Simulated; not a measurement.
## Tc(0001) / 3 layers Re(0001) / Tc(0001): conductance against the span of the transmission's k-mesh

A convergence study of Tc(0001) / 3 layers Re(0001) / Tc(0001) over the span of the transmission's k-mesh.

Calculated with an electronic-structure code; plane-wave DFT, PBE, PAW files; ballistic transport by layer matching (Landauer), zero bias.

This is a report of a sequence of runs, with most program output left out.

## (1) Starting point

The cell holds 12 atoms: 9 Tc and 3 Re. Cell: a = 2.740 Å, b = 2.740 Å, c = 26.580 Å, α = 90.0°, β = 90.0°, γ = 120.0°. It derives from Tc and Re. Regions: lead, 9 atoms (9 Tc); films, 3 atoms (3 Re). The structure is stacked along c, and the current runs across the ab planes.

## (2) Rung 1

This rung of a ladder sets the span of the transmission's k-mesh to 10 Å, coarser than advised. Energies from -0.27 to 0.27 eV in steps of 0.036 eV cover the slope of the Fermi function at 300 K, so the program can form a conductance.

input.yaml

```yaml
crystal:
  lattice:
    - [2.74, 0.0, 0.0]
    - [-1.37, 2.3729096064, 0.0]
    - [0.0, 0.0, 26.5802151788]
  atoms:
    - { symbol: Tc, position: [0.3333333333, 0.6666666667, 0.0413653536] }
    - { symbol: Tc, position: [0.6666666667, 0.3333333333, 0.1240960608] }
    - { symbol: Tc, position: [0.3333333333, 0.6666666667, 0.2068267681] }
    - { symbol: Tc, position: [0.6666666667, 0.3333333333, 0.2895574753] }
    - { symbol: Re, position: [0.3333333333, 0.6666666667, 0.3734934347] }
    - { symbol: Re, position: [0.6666666667, 0.3333333333, 0.4586346464] }
    - { symbol: Re, position: [0.3333333333, 0.6666666667, 0.543775858] }
    - { symbol: Tc, position: [0.6666666667, 0.3333333333, 0.6277118175] }
    - { symbol: Tc, position: [0.3333333333, 0.6666666667, 0.7104425247] }
    - { symbol: Tc, position: [0.6666666667, 0.3333333333, 0.7931732319] }
    - { symbol: Tc, position: [0.3333333333, 0.6666666667, 0.8759039392] }
    - { symbol: Tc, position: [0.6666666667, 0.3333333333, 0.9586346464] }
kpoints:
  mp_grid: { grid: [13, 13, 1] }
hamiltonian:
  xc: pbe
scf:
  occupations: { method: fermi_dirac, width: 0.1 }
output:
  transmission: { leads: [[0, 2]], kmesh: [6, 6], e_range: [-0.27, 0.27], de: 0.036 }
```

On the command line:

```
> dft run input.yaml --threads 4 --pin off --max-ram 8192MiB --backend cpu --events-out ev --progress --plain --runs-dir out
```

It took 27 s on 4 threads of Arm Neoverse V1, shared host; peak memory 0.97 GiB.

The run finished; it serves as a test, and its numbers are not taken as the result.

## (3) Rung 2

This rung of a ladder sets the span of the transmission's k-mesh to 20 Å, coarser than advised.

Edit input.yaml of step 2 so:

```diff
@@ -25,2 +25,6 @@
 output:
-  transmission: { leads: [[0, 2]], kmesh: [6, 6], e_range: [-0.27, 0.27], de: 0.036 }
+  transmission:
+    leads: [[0, 2]]
+    kmesh: [10, 10]
+    e_range: [-0.27, 0.27]
+    de: 0.036
```

It took 32 s on 4 threads; peak memory 0.97 GiB.

The run finished; it serves as a test, and its numbers are not taken as the result.

## (4) Rung 3

This rung of a ladder sets the span of the transmission's k-mesh to 35 Å.

Edit input.yaml of step 3 so:

```diff
@@ -27,3 +27,3 @@
     leads: [[0, 2]]
-    kmesh: [10, 10]
+    kmesh: [16, 16]
     e_range: [-0.27, 0.27]
```

Elapsed: 50 s, on 4 threads; peak memory 0.97 GiB.

Numbers from this step:

```
free energy                                                                : -81186.7525 eV
energy at zero smearing                                                    : -81186.5413 eV
Fermi energy                                                               : 22.79 eV
cell area                                                                  : 6.502 Å²
step of the lead's potential                                               : 5 meV
ballistic conductance of the lead                                          : 1.74e15 S/m²
estimated errors of the lead's conductance                                 : 0, 11.2, 0.8 % (band edges, k-mesh, distance from neutral)
lead conductance per cell                                                  : 1.462 G₀
conductance of the junction                                                : 1.47e15 S/m²
junction conductance per cell                                              : 1.232 G₀
estimated errors of the junction's conductance                             : 0.2, 1.1, 12.2, 5.8, 0.2 % (energy step, band edges, k-mesh, leads' steps, distance from neutral)
area resistance that the stack adds (contact term taken off, spin by spin) : 0.1072 fΩ m²
```

Per spin. Table of transmission, zone mean by energy, zero at the Fermi level:

```csv
energy (eV),"transmission, zone mean"
-0.270,1.34
-0.234,1.31
-0.198,1.33
-0.162,1.34
-0.126,1.30
-0.090,1.26
-0.054,1.25
-0.018,1.21
0.018,1.22
0.054,1.27
0.090,1.24
0.126,1.27
0.162,1.27
0.198,1.28
0.234,1.26
0.270,1.25
```

The lead's potential steps by 5 meV from period to period, small in itself. The program estimates the junction's conductance to 12 % from the k-mesh, 0.2 % from the leads' distance from neutral and 5.8 % from their steps.

## (5) Rung 4

This rung of a ladder sets the span of the transmission's k-mesh to 60 Å.

Edit input.yaml of step 4 so:

```diff
@@ -27,3 +27,3 @@
     leads: [[0, 2]]
-    kmesh: [16, 16]
+    kmesh: [26, 26]
     e_range: [-0.27, 0.27]
```

Run time: 92 s. Hardware: 4 threads; peak memory 0.96 GiB.

Numbers from this step:

| Property | Result |
| --- | --- |
| ballistic conductance of the lead | 1.79e15 S/m² |
| estimated errors of the lead's conductance | 0, 6, 0.2 % (band edges, k-mesh, distance from neutral) |
| lead conductance per cell | 1.504 G₀ |
| conductance of the junction | 1.52e15 S/m² |
| junction conductance per cell | 1.276 G₀ |
| estimated errors of the junction's conductance | 0.1, 0.9, 4.2, 1.2, 0 % (energy step, band edges, k-mesh, leads' steps, distance from neutral) |
| area resistance that the stack adds (contact term taken off, spin by spin) | 0.1001 fΩ m² |

The conductance of the junction is 1.5e15 S/m², 3.5 % over the 1.5e15 S/m² of the last finished run, within the error estimates, leads' steps apart, of 12 and 4.2 %.

## (6) Rung 5

This rung of a ladder sets the span of the transmission's k-mesh to 100 Å.

Edit input.yaml of step 5 so:

```diff
@@ -27,3 +27,3 @@
     leads: [[0, 2]]
-    kmesh: [26, 26]
+    kmesh: [44, 44]
     e_range: [-0.27, 0.27]
```

The job ended after 3.6 min (4 threads; peak memory 0.97 GiB).

This step gave:

* ballistic conductance of the lead: 1.75e15 S/m²
* estimated errors of the lead's conductance: 0, 2.6, 0 % (band edges, k-mesh, distance from neutral)
* lead conductance per cell: 1.468 G₀
* conductance of the junction: 1.50e15 S/m²
* junction conductance per cell: 1.258 G₀
* estimated errors of the junction's conductance: 0.1, 1, 1.6, 1.4, 0 % (energy step, band edges, k-mesh, leads' steps, distance from neutral)
* area resistance that the stack adds (contact term taken off, spin by spin): 0.09575 fΩ m²

The conductance of the junction is 1.5e15 S/m², 1.4 % under the 1.5e15 S/m² of the last finished run, within the error estimates, leads' steps apart, of 4.2 and 1.6 %.

## (7) Rung 6

This rung of a ladder sets the span of the transmission's k-mesh to 150 Å.

Edit input.yaml of step 6 so:

```diff
@@ -27,3 +27,3 @@
     leads: [[0, 2]]
-    kmesh: [44, 44]
+    kmesh: [64, 64]
     e_range: [-0.27, 0.27]
```

Run time: 6.8 min. Hardware: 4 threads; peak memory 0.97 GiB; 19 min of CPU time.

Numbers from this step:

* ballistic conductance of the lead: 1.76e15 S/m²
* estimated errors of the lead's conductance: 0, 1.3, 0.1 % (band edges, k-mesh, distance from neutral)
* lead conductance per cell: 1.480 G₀
* junction conductance per cell: 1.262 G₀
* estimated errors of the junction's conductance: 0, 0.2, 0.8, 20.2, 0 % (energy step, band edges, k-mesh, leads' steps, distance from neutral)
* area resistance that the stack adds (contact term taken off, spin by spin): 0.09797 fΩ m²

The conductance of the junction is 1.5e15 S/m², 0.33 % over the 1.5e15 S/m² of the last finished run, within the error estimates, leads' steps apart, of 1.6 and 0.8 %. The estimate from the leads' steps, 20 %, is larger still.

## (8) Cost and result by level

Times are for 4 threads of Arm Neoverse V1, shared host. Results by setting:

```csv
no.,rung (Å),conductance of the junction (S/m²),"area resistance that the stack adds (contact term taken off, spin by spin) (fΩ m²)",time,memory (GiB)
1,35,1.47e15,0.1072,50 s,0.97
2,60,1.52e15,0.1001,92 s,0.96
3,100,1.50e15,0.09575,3.6 min,0.97
4,150,1.50e15,0.09797,6.8 min,0.97
```

The runs together. Transmission, zone mean against energy, zero at the Fermi level:

```csv
energy (eV),35,60,100,150
-0.270,1.34,1.26,1.28,1.28
-0.234,1.31,1.26,1.27,1.27
-0.198,1.33,1.27,1.27,1.27
-0.162,1.34,1.27,1.28,1.29
-0.126,1.30,1.26,1.27,1.27
-0.090,1.26,1.27,1.27,1.27
-0.054,1.25,1.26,1.27,1.25
-0.018,1.21,1.28,1.25,1.26
0.018,1.22,1.29,1.25,1.26
0.054,1.27,1.27,1.26,1.27
0.090,1.24,1.24,1.26,1.26
0.126,1.27,1.25,1.26,1.25
0.162,1.27,1.25,1.26,1.25
0.198,1.28,1.24,1.25,1.25
0.234,1.26,1.24,1.25,1.24
0.270,1.25,1.25,1.23,1.23
```

## (9) Outcome

- conductance, span of the transmission's k-mesh 35: 1.468×10¹⁵ S/m²
- conductance, span of the transmission's k-mesh 60: 1.52×10¹⁵ S/m²
- conductance, span of the transmission's k-mesh 100: 1.499×10¹⁵ S/m²
- conductance, span of the transmission's k-mesh 150: 1.504×10¹⁵ S/m²

Over the ladder the conductance spans 4.1 %. Distance from the last rung (150, 6.8 min): 10: 2.9 % in 27 s; 20: 0.047 % in 32 s; 35: 2.4 % in 50 s; 60: 1.1 % in 92 s; 100: 0.33 % in 3.6 min. From 60 on, every rung lies within 2 % of the last, at 22 % of its time. The area resistance, a difference of two terms and so more sensitive, spans 0.0957 to 0.107 fΩ m² over the rungs at advised settings. The last rung is a reference, not a proven limit, and errors from the settings that all rungs share don't show in this ladder. Spin-orbit coupling is left out, which matters for Re. Among the rungs at advised settings, the program's error estimates for the conductances, leads' steps apart, run from 0.8 to 12 %. Among the rungs at advised settings, the program's estimate of the error from the leads' steps alone runs to 20 %, although the steps are small; only longer leads would test it. Re(0001) is compressed by 0.75 % in plane to fit Tc(0001), at its own atomic volume.

[Logs are printed without paths, hosts, clocks, repeated set-up lines and the standing remarks that a program may print on its own settings, such as how far it seeks lower states.]

[Hosts, paths, dates, database ids (printed as entryN), source tags and the programs' standing remarks are cut or masked in the printed files.]
